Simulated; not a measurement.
# Nb(110) / 6.0 Å vacuum / W(110): current against voltage

How does Nb(110) / 6.0 Å vacuum / W(110) conduct as the bias rises, and where does the voltage fall?

Method: plane-wave DFT, LDA, PAW files; density and current solved under bias between two reservoirs (Landauer), atoms on ideal sites; PAW set soft_1, in the first sound run; inputs show where later runs differ.

## Step 1: Starting point

The cell holds 23 atoms: 11 Nb and 12 W. Its edges and angles: a = 2.863 Å, b = 2.863 Å, c = 65.934 Å, α = 90.0°, β = 90.0°, γ = 109.5°. It derives from Nb and W. Regions: left lead, 11 atoms (11 Nb); right lead, 12 atoms (12 W). Vacuum lies along c.

## Step 2: The bias sweep

The density is solved on a 7×7 mesh with one point along the slab's normal, since vacuum closes the cell; the transmission takes a finer 16×16 mesh, because tunnelling weighs small parts of the zone. The current is taken at 300 K, and the energy step of 0.036 eV resolves that Fermi function; the density is filled with the wider smearing of 0.1 eV, which the coarser mesh needs. The outer part of each lead acts as a reservoir. Both signs of the bias are run because the two electrodes differ.

The input, input.yaml:

```yaml
crystal:
  lattice:
    - [1.65315, -2.3379071506, 0.0]
    - [1.65315, 2.3379071506, 0.0]
    - [0.0, 0.0, 65.9335080947]
  atoms:
    - { symbol: Nb, position: [0.0, 0.0, 0.1061675649] }
    - { symbol: Nb, position: [0.5, 0.5, 0.1416261234] }
    - { symbol: Nb, position: [0.0, 0.0, 0.1770846818] }
    - { symbol: Nb, position: [0.5, 0.5, 0.2125432403] }
    - { symbol: Nb, position: [0.0, 0.0, 0.2480017987] }
    - { symbol: Nb, position: [0.5, 0.5, 0.2834603572] }
    - { symbol: Nb, position: [0.0, 0.0, 0.3189189156] }
    - { symbol: Nb, position: [0.5, 0.5, 0.3543774741] }
    - { symbol: Nb, position: [0.0, 0.0, 0.3898360325] }
    - { symbol: Nb, position: [0.5, 0.5, 0.425294591] }
    - { symbol: Nb, position: [0.0, 0.0, 0.4607531494] }
    - { symbol: W, position: [0.0, 0.0, 0.5517539193] }
    - { symbol: W, position: [0.5, 0.5, 0.5828519662] }
    - { symbol: W, position: [0.0, 0.0, 0.6139500131] }
    - { symbol: W, position: [0.5, 0.5, 0.64504806] }
    - { symbol: W, position: [0.0, 0.0, 0.6761461069] }
    - { symbol: W, position: [0.5, 0.5, 0.7072441538] }
    - { symbol: W, position: [0.0, 0.0, 0.7383422007] }
    - { symbol: W, position: [0.5, 0.5, 0.7694402475] }
    - { symbol: W, position: [0.0, 0.0, 0.8005382944] }
    - { symbol: W, position: [0.5, 0.5, 0.8316363413] }
    - { symbol: W, position: [0.0, 0.0, 0.8627343882] }
    - { symbol: W, position: [0.5, 0.5, 0.8938324351] }
kpoints:
  mp_grid: { grid: [7, 7, 1] }
hamiltonian:
  xc: lda
  pseudopotentials: { kind: paw, paw: { folder: soft_1 }, xc_functional: pbe }
scf:
  occupations: { method: fermi_dirac, width: 0.1 }
  max_iter: 80
output:
  current_voltage:
    leads: [[4, 6], [16, 18]]
    bias: [0.5, -0.5, 1.0, -1.0]
    kmesh: [16, 16]
    de: 0.036
    electrode_ends: [10, 11]
  write_potential: true
  write_density: true
  volumetric_format: npy
  elf: true
```

Run with:

```
$ dft run input.yaml --threads 4 --pin off --max-ram 15360MiB --backend cpu --events-out ev --progress --plain --runs-dir out
```

Numbers of over 12 decimals in the logs are rounded to 6 here.

What it wrote:

```text
Engine: dft, aarch64-unknown-linux-gnu
Pseudopotentials: kind: paw
Pseudopotential: Nb, paw, valence charge 13, recommended cutoff 420 eV (normal), soft_1/Nb.paw
Pseudopotential: W, paw, valence charge 14, recommended cutoff 420 eV (normal), soft_1/W.paw
Functional definition: SPW92
  exchange = slater_x
  correlation = pw_c
Crystal: 23 atoms, lattice volume = 509.654 Å³
Basis set: ecut = 420 eV, 9991 PW (Γ)
Bands: 187, of which v1, the nominal top of the filled ones, is band 156 counted from 1 (155 counted from 0)
Symmetry: 4 space group operations
Space group: Cmm2 (ITA 35), of the structure as read, at distance tolerance 8.0e-5 Å
k-points: 16 of 49
Non-local potential: Nb, projectors of the file, l = 0: 3, l = 1: 2, l = 2: 2, l = 3: 1
Non-local potential: W, projectors of the file, l = 0: 3, l = 1: 2, l = 2: 2, l = 3: 1
PAW form: soft (Blöchl's): semilocal exchange-correlation on the pseudo side does not see the compensation charge
PAW frozen core: Nb, regenerated for the run's functional, and the local potential with it (the file was generated under x = pbe(κ = 0.804, μ = 0.219515), c = pbe(β = 0.066725))
PAW frozen core: W, regenerated for the run's functional, and the local potential with it (the file was generated under x = pbe(κ = 0.804, μ = 0.219515), c = pbe(β = 0.066725))
PAW one-centre angular grid: Nb, 590 points (default); XC on 64 Gauss nodes
PAW one-centre angular grid: W, 590 points (default); XC on 64 Gauss nodes
Initial wavefunctions: pseudopotential atomic-orbital guess
Functional: x = slater, c = lda
SCF iter   1: F=—  HF=-170442.628041 eV  |F-HF|=—  |Δ(HF+E_count)|=         —  Δρ=7.00e-2  dr2=3.90e2  ethr=3.10e-3  ⟨swp⟩=9.2  Hψ=13335  notcnv=0  defer=2
preconditioner: auto → LDOS  [metal: Δε(μ)=0.014 eV  Ē_g=4.664 eV  σ=0.100 eV  W_gap=0.03  n_scr=128 (ndim 8)  ℏωp=18.5 eV  f_vac=0.194  D(μ)=18.66/eV (n_scr^D=146)  β→1.0]
SCF iter   2: F=—  HF=-170437.401879 eV  |F-HF|=—  |Δ(HF+E_count)|=    5.23e0  Δρ=4.68e-2  dr2=4.08e2  ethr=3.10e-3  ⟨swp⟩=8.1  Hψ=10517  notcnv=0  defer=44
SCF iter   3: F=—  HF=-170429.302478 eV  |F-HF|=—  |Δ(HF+E_count)|=    8.10e0  Δρ=1.10e-2  dr2=8.89e0  ethr=3.10e-3  ⟨swp⟩=6.9  Hψ=8426  notcnv=0  defer=21
SCF iter   4: F=—  HF=-170429.171334 eV  |F-HF|=—  |Δ(HF+E_count)|=   1.31e-1  Δρ=4.11e-3  dr2=1.35e0  ethr=2.86e-3  ⟨swp⟩=2.1  Hψ=3536  notcnv=0  defer=19
SCF iter   5: F=—  HF=-170429.156674 eV  |F-HF|=—  |Δ(HF+E_count)|=   1.47e-2  Δρ=1.62e-3  dr2=3.05e-2  ethr=4.36e-4  ⟨swp⟩=2.7  Hψ=4527  notcnv=0  defer=21
SCF iter   6: F=—  HF=-170429.151134 eV  |F-HF|=—  |Δ(HF+E_count)|=   5.54e-3  Δρ=4.54e-4  dr2=4.91e-3  ethr=9.81e-6  ⟨swp⟩=3.0  Hψ=5295  notcnv=0  defer=19
SCF iter   7: F=—  HF=-170429.151175 eV  |F-HF|=—  |Δ(HF+E_count)|=   4.09e-5  Δρ=1.94e-4  dr2=5.18e-4  ethr=1.58e-6  ⟨swp⟩=2.3  Hψ=4096  notcnv=0  defer=15
SCF iter   8: F=—  HF=-170429.151198 eV  |F-HF|=—  |Δ(HF+E_count)|=   2.31e-5  Δρ=5.26e-5  dr2=7.28e-5  ethr=1.66e-7  ⟨swp⟩=2.2  Hψ=4013  notcnv=0  defer=15
SCF iter   9: F=—  HF=-170429.150668 eV  |F-HF|=—  |Δ(HF+E_count)|=   5.30e-4  Δρ=1.55e-5  dr2=1.11e-5  ethr=2.34e-8  ⟨swp⟩=2.3  Hψ=4012  notcnv=0  defer=15
SCF iter  10: F=—  HF=-170429.150668 eV  |F-HF|=—  |Δ(HF+E_count)|=   1.03e-7  Δρ=5.24e-6  dr2=3.79e-7  ethr=3.58e-9  ⟨swp⟩=2.2  Hψ=3863  notcnv=0  defer=15
SCF iter  11: F=-170429.150668 eV  HF=-170429.150668 eV  |F-HF|=6.12e-8  |Δ(HF+E_count)|=   5.91e-9  Δρ=2.05e-6  dr2=8.44e-8  ethr=3.22e-11  ⟨swp⟩=16.8  Hψ=11552  notcnv=0
SCF 1 converged in 11 iterations: F = -170429.150668 eV  dr2 = 8.44e-8
  greatest PAW one-centre occupation: 0.999 electrons in one spin orbital (limit 2), on the W atom at site 14 (counted from 0), in its partial waves of l = 0
bias +0 V, iteration  1: dr2 1.10e-1 eV, mean Fermi level 13.9815 eV
bias +0 V, iteration  2: dr2 5.91e-3 eV, mean Fermi level 13.9822 eV
bias +0 V, iteration  3: dr2 5.85e-4 eV, mean Fermi level 13.9826 eV
bias +0 V, iteration  4: dr2 8.72e-5 eV, mean Fermi level 13.9829 eV
bias +0 V, iteration  5: dr2 9.59e-6 eV, mean Fermi level 13.9830 eV
bias +0 V, iteration  6: dr2 6.97e-7 eV, mean Fermi level 13.9830 eV
bias +0 V, iteration  7: dr2 5.48e-8 eV, mean Fermi level 13.9830 eV
bias +0.5 V, iteration  1: dr2 5.37e2 eV, mean Fermi level 13.9056 eV
bias +0.5 V, iteration  2: dr2 7.71e1 eV, mean Fermi level 13.9461 eV
bias +0.5 V, iteration  3: dr2 4.32e-2 eV, mean Fermi level 13.9778 eV
bias +0.5 V, iteration  4: dr2 1.08e-2 eV, mean Fermi level 13.9776 eV
bias +0.5 V, iteration  5: dr2 4.53e-4 eV, mean Fermi level 13.9777 eV
bias +0.5 V, iteration  6: dr2 9.93e-5 eV, mean Fermi level 13.9778 eV
bias +0.5 V, iteration  7: dr2 6.86e-6 eV, mean Fermi level 13.9779 eV
bias +0.5 V, iteration  8: dr2 2.60e-7 eV, mean Fermi level 13.9779 eV
bias +0.5 V, iteration  9: dr2 1.09e-7 eV, mean Fermi level 13.9779 eV
bias +0.5 V, iteration 10: dr2 1.40e-8 eV, mean Fermi level 13.9779 eV
bias -0.5 V, iteration  1: dr2 1.08e-1 eV, mean Fermi level 13.9889 eV
bias -0.5 V, iteration  2: dr2 1.02e-2 eV, mean Fermi level 13.9885 eV
bias -0.5 V, iteration  3: dr2 3.51e-4 eV, mean Fermi level 13.9882 eV
bias -0.5 V, iteration  4: dr2 3.40e-5 eV, mean Fermi level 13.9882 eV
bias -0.5 V, iteration  5: dr2 3.59e-6 eV, mean Fermi level 13.9882 eV
bias -0.5 V, iteration  6: dr2 1.12e-6 eV, mean Fermi level 13.9883 eV
bias -0.5 V, iteration  7: dr2 8.07e-8 eV, mean Fermi level 13.9883 eV
bias +1 V, iteration  1: dr2 7.90e-1 eV, mean Fermi level 13.9792 eV
bias +1 V, iteration  2: dr2 1.04e-1 eV, mean Fermi level 13.9801 eV
bias +1 V, iteration  3: dr2 3.90e-3 eV, mean Fermi level 13.9813 eV
bias +1 V, iteration  4: dr2 2.76e-4 eV, mean Fermi level 13.9817 eV
bias +1 V, iteration  5: dr2 5.90e-5 eV, mean Fermi level 13.9816 eV
bias +1 V, iteration  6: dr2 5.00e-6 eV, mean Fermi level 13.9816 eV
bias +1 V, iteration  7: dr2 3.54e-7 eV, mean Fermi level 13.9816 eV
bias +1 V, iteration  8: dr2 5.73e-8 eV, mean Fermi level 13.9817 eV
bias -1 V, iteration  1: dr2 4.44e-1 eV, mean Fermi level 13.9867 eV
bias -1 V, iteration  2: dr2 2.62e-1 eV, mean Fermi level 13.9910 eV
bias -1 V, iteration  3: dr2 1.05e-2 eV, mean Fermi level 13.9890 eV
bias -1 V, iteration  4: dr2 6.76e-4 eV, mean Fermi level 13.9896 eV
bias -1 V, iteration  5: dr2 6.96e-4 eV, mean Fermi level 13.9897 eV
bias -1 V, iteration  6: dr2 3.30e-5 eV, mean Fermi level 13.9897 eV
bias -1 V, iteration  7: dr2 3.38e-6 eV, mean Fermi level 13.9897 eV
bias -1 V, iteration  8: dr2 3.03e-6 eV, mean Fermi level 13.9898 eV
bias -1 V, iteration  9: dr2 2.14e-7 eV, mean Fermi level 13.9898 eV
bias -1 V, iteration 10: dr2 2.67e-8 eV, mean Fermi level 13.9898 eV
transmission: 287 of 2847 steps passed
transmission: 570 of 2847 steps passed
[...]
transmission: 2920 of 2920 steps passed
WARN: The output density's exchange-correlation potential varies sharply where the density is thin. Do not read a vacuum level from v_tot or v_xc, or from such a field of the output density. On a cell that repeats whose density bears no net charge and no dipole along the vacuum's axis use v_es (v_loc + v_h of the components); under efield.dipole_correction with no amplitude use v_es + v_field, which holds any externa [...]
SCF converged after 11 iterations
Free energy (F): -170429.150668 eV
Harris-Foulkes:  -170429.150668 eV  (|F-HF|=6.12e-8)
Internal energy: -170428.322392 eV  (E = F + TS)
E sigma→0 (E₀):  -170428.736530 eV
Entropy (-TS):   -0.828277 eV (-36.012 meV/atom)
Fermi energy:    13.978116 eV
--- Per-component energies (eV) ---
  E_band       = -3695.401343
  E_kinetic    = 9163.286555
  E_local      = -368007.890271  (includes V_loc(G=0)·N_el)
  E_nonlocal   = 862.592822
  E_hartree    = 181299.752409
  E_xc         = -4992.514132
  E_vxc        = -4969.181488  (∫ρ·V_xc dr)
  E_paw        = -132606.881776  (= ΣΔE_a)
  E_vpaw       = -3343.651391  (= ΣTr[D̂ρ^β])
  E_aug_tail   = 0.002209  (compensation charges beyond the density's cutoff)
  E_ewald      = 143845.248170
  E_core_change = 8.081623  (= ΣΔE_core)
  E_smearing   = -0.828277  (= −TS)
  E_closure    = 0.000000  (closes the sum)
  Σ components = -170429.150668   (vs F -170429.150668, Δ=0.00e0)
--- Band table (eV; the first three rows and the last of 16) ---
  k-point 0: bands = [... 152 lower, 13.9464, 13.9750, 14.0130, 14.1446, 14.1600, 14.1925, 14.2659, 14.2861, ... 27 higher]
  k-point 1: bands = [... 152 lower, 13.7427, 13.8646, 13.9066, 13.9207, 13.9366, 13.9511, 14.0302, 14.0902, ... 27 higher]
  k-point 2: bands = [... 152 lower, 13.5716, 13.6301, 13.7055, 13.7921, 13.7941, 13.8801, 13.9283, 13.9986, ... 27 higher]
  k-point 15: bands = [... 152 lower, 14.8730, 14.9822, 15.0513, 15.2374, 15.4748, 15.6321, 15.6338, 15.6998, ... 27 higher]
--- Current–voltage curve ---
  leads      : [4, 6] from 7.00 to 30.38 and [16, 18] from 36.38 to 58.93 Å, reservoirs outside 21.88 and 44.58
  electrodes : end at 30.38 and 36.38 Å
  density    : 325 bands, filled at a thermal energy of 1.000e-1 eV; current at 300 K
  bias (V)   current (A)   every other point   every other energy   edges, levels   drop (V)   electrons moved   misfit (meV)   iterations
        +0      0.0000e0            0.0000e0             0.0000e0        0.0000e0     +0.000            0.00e0           47.9   7
      +0.5     2.4864e-6           3.0570e-6            2.5073e-6       1.9019e-8     +0.471           5.37e-3           48.8   10
      -0.5    -1.9068e-6          -2.1842e-6           -1.9183e-6       6.9424e-8     -0.486          -6.75e-3           56.8   7
        +1     4.1935e-6           3.9451e-6            4.2091e-6       5.3973e-8     +0.962           9.66e-3           72.0   8
        -1    -3.1317e-6          -2.9994e-6           -3.1449e-6       1.7014e-8     -0.971          -1.31e-2           59.1   10
  At 0 V the conductance is 4.5441e-6 S, 5.8786e13 S/m².
```

Elapsed: 38 min, on 4 threads of Arm Neoverse V1, shared host; peak memory 5 GiB; 1.9 h of CPU time.

The column dr2 measures how far the density is from self-consistency, as an energy; F and HF (Harris–Foulkes) agree once it is small.

Numbers from this step:

| Property | Result |
| --- | --- |
| free energy | -170429.1507 eV |
| energy at zero smearing | -170428.7365 eV |
| Fermi energy | 13.98 eV |
| conductance at 0 V | 5.88e13 S/m² |
| conductance at 0 V per cell | 0.05865 G₀ |
| current at 0.5 V | 2.49e-6 A |
| voltage drop at 0.5 V | 0.4710 V |
| current at -0.5 V | -1.91e-6 A |
| voltage drop at -0.5 V | -0.4857 V |
| current at 1 V | 4.19e-6 A |
| voltage drop at 1 V | 0.9617 V |
| current at -1 V | -3.13e-6 A |
| voltage drop at -1 V | -0.9708 V |
| cell area | 7.730 Å² |
| I/V at the lowest positive bias, per cell | 0.06418 G₀ |

Cell area 7.730 Å². The current through one cell, I by bias:

| bias (V) | current through one cell, I (μA) |
| --- | --- |
| -1.000 | -3.13 |
| -0.500 | -1.91 |
| 0.000 | 0 |
| 0.500 | 2.49 |
| 1.000 | 4.19 |

Curves for up to five of the biases; the window between the two Fermi levels is ±V/2. The transmission per spin, zone mean by energy, zero at the mean Fermi level; read off at these points:

| energy (eV) | 0 V | 0.5 V | -0.5 V | 1 V | -1 V |
| --- | --- | --- | --- | --- | --- |
| -0.792 | - | - | - | 0.00500 | 0.0581 |
| -0.720 | - | - | - | 0.0158 | 0.0564 |
| -0.648 | - | - | - | 0.0230 | 0.0480 |
| -0.612 | - | - | - | 0.0314 | 0.0474 |
| -0.540 | - | 0.0309 | 0.0393 | 0.0174 | 0.0518 |
| -0.468 | - | 0.0240 | 0.0434 | 0.0144 | 0.0410 |
| -0.396 | - | 0.0328 | 0.0350 | 0.0295 | 0.0508 |
| -0.360 | - | 0.0308 | 0.0343 | 0.0438 | 0.0536 |
| -0.288 | 0.0506 | 0.0388 | 0.0354 | 0.0510 | 0.0478 |
| -0.216 | 0.0590 | 0.0436 | 0.0675 | 0.0538 | 0.0384 |
| -0.144 | 0.0717 | 0.0489 | 0.0610 | 0.0672 | 0.0292 |
| -0.108 | 0.0675 | 0.0619 | 0.0454 | 0.0825 | 0.0251 |
| -0.036 | 0.0581 | 0.0709 | 0.0465 | 0.0639 | 0.0287 |
| 0.000 | 0.0537 | 0.0796 | 0.0432 | 0.0640 | 0.0436 |
| 0.036 | 0.0553 | 0.0715 | 0.0500 | 0.0550 | 0.0309 |
| 0.108 | 0.0756 | 0.0753 | 0.0544 | 0.0537 | 0.0283 |
| 0.144 | 0.0736 | 0.0744 | 0.0452 | 0.0528 | 0.0279 |
| 0.216 | 0.0607 | 0.0718 | 0.0369 | 0.0597 | 0.0522 |
| 0.288 | 0.0535 | 0.0743 | 0.0274 | 0.0632 | 0.0488 |
| 0.360 | - | 0.0635 | 0.0302 | 0.0620 | 0.0466 |
| 0.396 | - | 0.0630 | 0.0435 | 0.0626 | 0.0473 |
| 0.468 | - | 0.0534 | 0.0562 | 0.0564 | 0.0551 |
| 0.540 | - | 0.0495 | 0.0473 | 0.0576 | 0.0436 |
| 0.612 | - | - | - | 0.0508 | 0.0454 |
| 0.648 | - | - | - | 0.0480 | 0.0459 |
| 0.720 | - | - | - | 0.0417 | 0.0503 |
| 0.792 | - | - | - | 0.0392 | 0.0522 |

Table of open channels of the leads at 0 V, zone mean by energy, zero at the Fermi level:

| energy (eV) | channels left | channels right |
| --- | --- | --- |
| -0.288 | 2.25 | 0.961 |
| -0.252 | 2.23 | 0.898 |
| -0.216 | 2.14 | 0.867 |
| -0.180 | 2.21 | 0.875 |
| -0.144 | 2.14 | 0.914 |
| -0.108 | 2.04 | 0.984 |
| -0.072 | 1.97 | 0.938 |
| -0.036 | 1.94 | 0.938 |
| 0.000 | 1.98 | 1.09 |
| 0.036 | 1.89 | 1.16 |
| 0.072 | 1.75 | 1.15 |
| 0.108 | 1.72 | 1.20 |
| 0.144 | 1.66 | 1.25 |
| 0.180 | 1.55 | 1.21 |
| 0.216 | 1.53 | 1.34 |
| 0.252 | 1.47 | 1.43 |
| 0.288 | 1.39 | 1.53 |

Table of Hartree potential energy less that at 0 V, planar mean by z:

| z (Å) | 0.5 V (eV) | -0.5 V (eV) | 1 V (eV) | -1 V (eV) |
| --- | --- | --- | --- | --- |
| 2.5 | 0.128 | -0.125 | 0.262 | -0.256 |
| 5.0 | 0.237 | -0.237 | 0.482 | -0.479 |
| 7.5 | 0.245 | -0.245 | 0.499 | -0.493 |
| 10.0 | 0.244 | -0.244 | 0.497 | -0.492 |
| 12.5 | 0.244 | -0.244 | 0.498 | -0.493 |
| 15.0 | 0.243 | -0.243 | 0.496 | -0.491 |
| 17.5 | 0.237 | -0.239 | 0.487 | -0.485 |
| 20.0 | 0.228 | -0.238 | 0.474 | -0.482 |
| 22.5 | 0.232 | -0.238 | 0.479 | -0.478 |
| 25.0 | 0.233 | -0.237 | 0.478 | -0.476 |
| 27.5 | 0.228 | -0.235 | 0.455 | -0.463 |
| 30.0 | 0.231 | -0.232 | 0.447 | -0.463 |
| 32.5 | 0.0852 | -0.129 | 0.0818 | -0.208 |
| 35.0 | -0.201 | 0.218 | -0.425 | 0.444 |
| 37.5 | -0.226 | 0.230 | -0.467 | 0.469 |
| 40.0 | -0.231 | 0.239 | -0.474 | 0.480 |
| 42.5 | -0.241 | 0.247 | -0.482 | 0.491 |
| 45.0 | -0.238 | 0.246 | -0.479 | 0.489 |
| 47.5 | -0.240 | 0.246 | -0.481 | 0.492 |
| 50.0 | -0.247 | 0.250 | -0.491 | 0.499 |
| 52.5 | -0.253 | 0.253 | -0.498 | 0.504 |
| 55.0 | -0.254 | 0.255 | -0.500 | 0.506 |
| 57.5 | -0.255 | 0.255 | -0.500 | 0.507 |
| 60.0 | -0.258 | 0.258 | -0.507 | 0.511 |
| 62.5 | -0.169 | 0.174 | -0.336 | 0.343 |
| 65.0 | -0.0435 | 0.0483 | -0.0851 | 0.0908 |

ELF in the ca plane at fractional y = 0.000, with atoms of Nb and W within 0.2 Å of it. It is the smooth field of the valence electrons, not physical close to the nuclei.

Ten even steps from '0' (0.01) to '9' (0.73), each cell a mean:
```
76963554564497796100000000027858635555358678
99733543454369973111000001114787445445436885
44335543355334532222100012333444355445643443
33356543346543333432100013566544565445665445
33346543345433333332100013455443455445654334
77534543355347752111000001223575345445534663
99943543464389994100000000116888535545448887
53973554564595497100000000028726735555358348
```
Columns run along c (16.0 Å, from fractional 0.38 to 0.63 of the cell), rows up along a (2.9 Å). Atoms in or near the plane, at fractional coordinates: Nb at (0.39, 0.00), Nb at (0.46, 0.00), W at (0.55, 0.00), W at (0.61, 0.00).

Electrostatic potential energy in the ca plane at fractional y = 0.000, with atoms of Nb and W within 0.2 Å of it. With pseudopotentials it is smooth inside the atoms' cores, unlike the true potential.

Ten even steps from '0' (-51 eV) to '9' (19 eV), each cell a mean:
```
00158999999620016899999999984222489999853223
32479999999852247999999999986434689999974335
77789999999987788999999999998777899999987778
88999998999998899999999999999988999989999889
88899999999988889999999999999888999989998888
54689999999865468999999999997555789999986556
10268999999730036899999999985323589999863224
00158999999610015899999999974222379999852223
```
Columns run along c (16.0 Å, from fractional 0.38 to 0.63 of the cell; values clipped at the 3rd and 97th percentile), rows up along a (2.9 Å). Atoms in or near the plane, at fractional coordinates: Nb at (0.39, 0.00), Nb at (0.46, 0.00), W at (0.55, 0.00), W at (0.61, 0.00).

Valence density in the ca plane at fractional y = 0.000, with atoms of Nb and W within 0.2 Å of it. It is the smooth field of the valence electrons, not physical close to the nuclei.

Values in e/Å³, 5 rows by 16 columns, each cell a mean:
```
4.2 0.7 0.2 0.2 2.3 3.3 0.1 0.0 0.0 0.1 2.5 3.6 0.4 0.3 2.1 4.0
0.9 0.3 0.3 0.2 0.5 0.7 0.1 0.0 0.0 0.1 0.5 0.8 0.3 0.3 0.5 0.8
0.3 0.2 0.3 0.2 0.3 0.3 0.1 0.0 0.0 0.1 0.3 0.4 0.3 0.3 0.3 0.4
1.8 0.4 0.2 0.2 1.0 1.4 0.1 0.0 0.0 0.1 1.0 1.5 0.3 0.3 0.8 1.6
4.8 0.9 0.2 0.3 2.8 3.8 0.2 0.0 0.0 0.1 3.1 4.2 0.4 0.3 2.6 4.7
```
Columns run along c (16.0 Å, from fractional 0.38 to 0.63 of the cell), rows up along a (2.9 Å). Atoms in or near the plane, at fractional coordinates: Nb at (0.39, 0.00), Nb at (0.46, 0.00), W at (0.55, 0.00), W at (0.61, 0.00).

The biased cycles converged, and the potential of a lead differs from one period to the next by at most 72 meV, more than the few hundredths of an eV wanted.

By hand: at 1 V the transmission averages 0.0546 per spin between −V/2 and V/2, so I ≈ G0 T V = 7.748×10⁻⁵ S × 0.0546 × 1 V = 4.2e-6 A, against 4.2e-6 A from the program's sum.

## Step 3: Slope of the curve

This step: plane-wave DFT, LDA, PAW files; density and current solved under bias between two reservoirs (Landauer), differences of the sweep; PAW set soft_1.

The dI/dV by differences by bias:

| bias (V) | dI/dV by differences (G0 a cell) |
| --- | --- |
| -0.750 | 0.0316 |
| -0.250 | 0.0492 |
| 0.250 | 0.0642 |
| 0.750 | 0.0441 |

Rectification, by row:

| \|V\| (V) | I(+V) / \|I(-V)\| |
| --- | --- |
| 0.5 | 1.304 |
| 1 | 1.339 |

(Part 1 of 2 ends here.)

[Logs are printed without paths, hosts, clocks, repeated set-up lines and the standing remarks that a program may print on its own settings, such as how far it seeks lower states.]

[Hosts, paths, dates, database ids (printed as entryN), source tags and the programs' standing remarks are cut or masked in the printed files.]
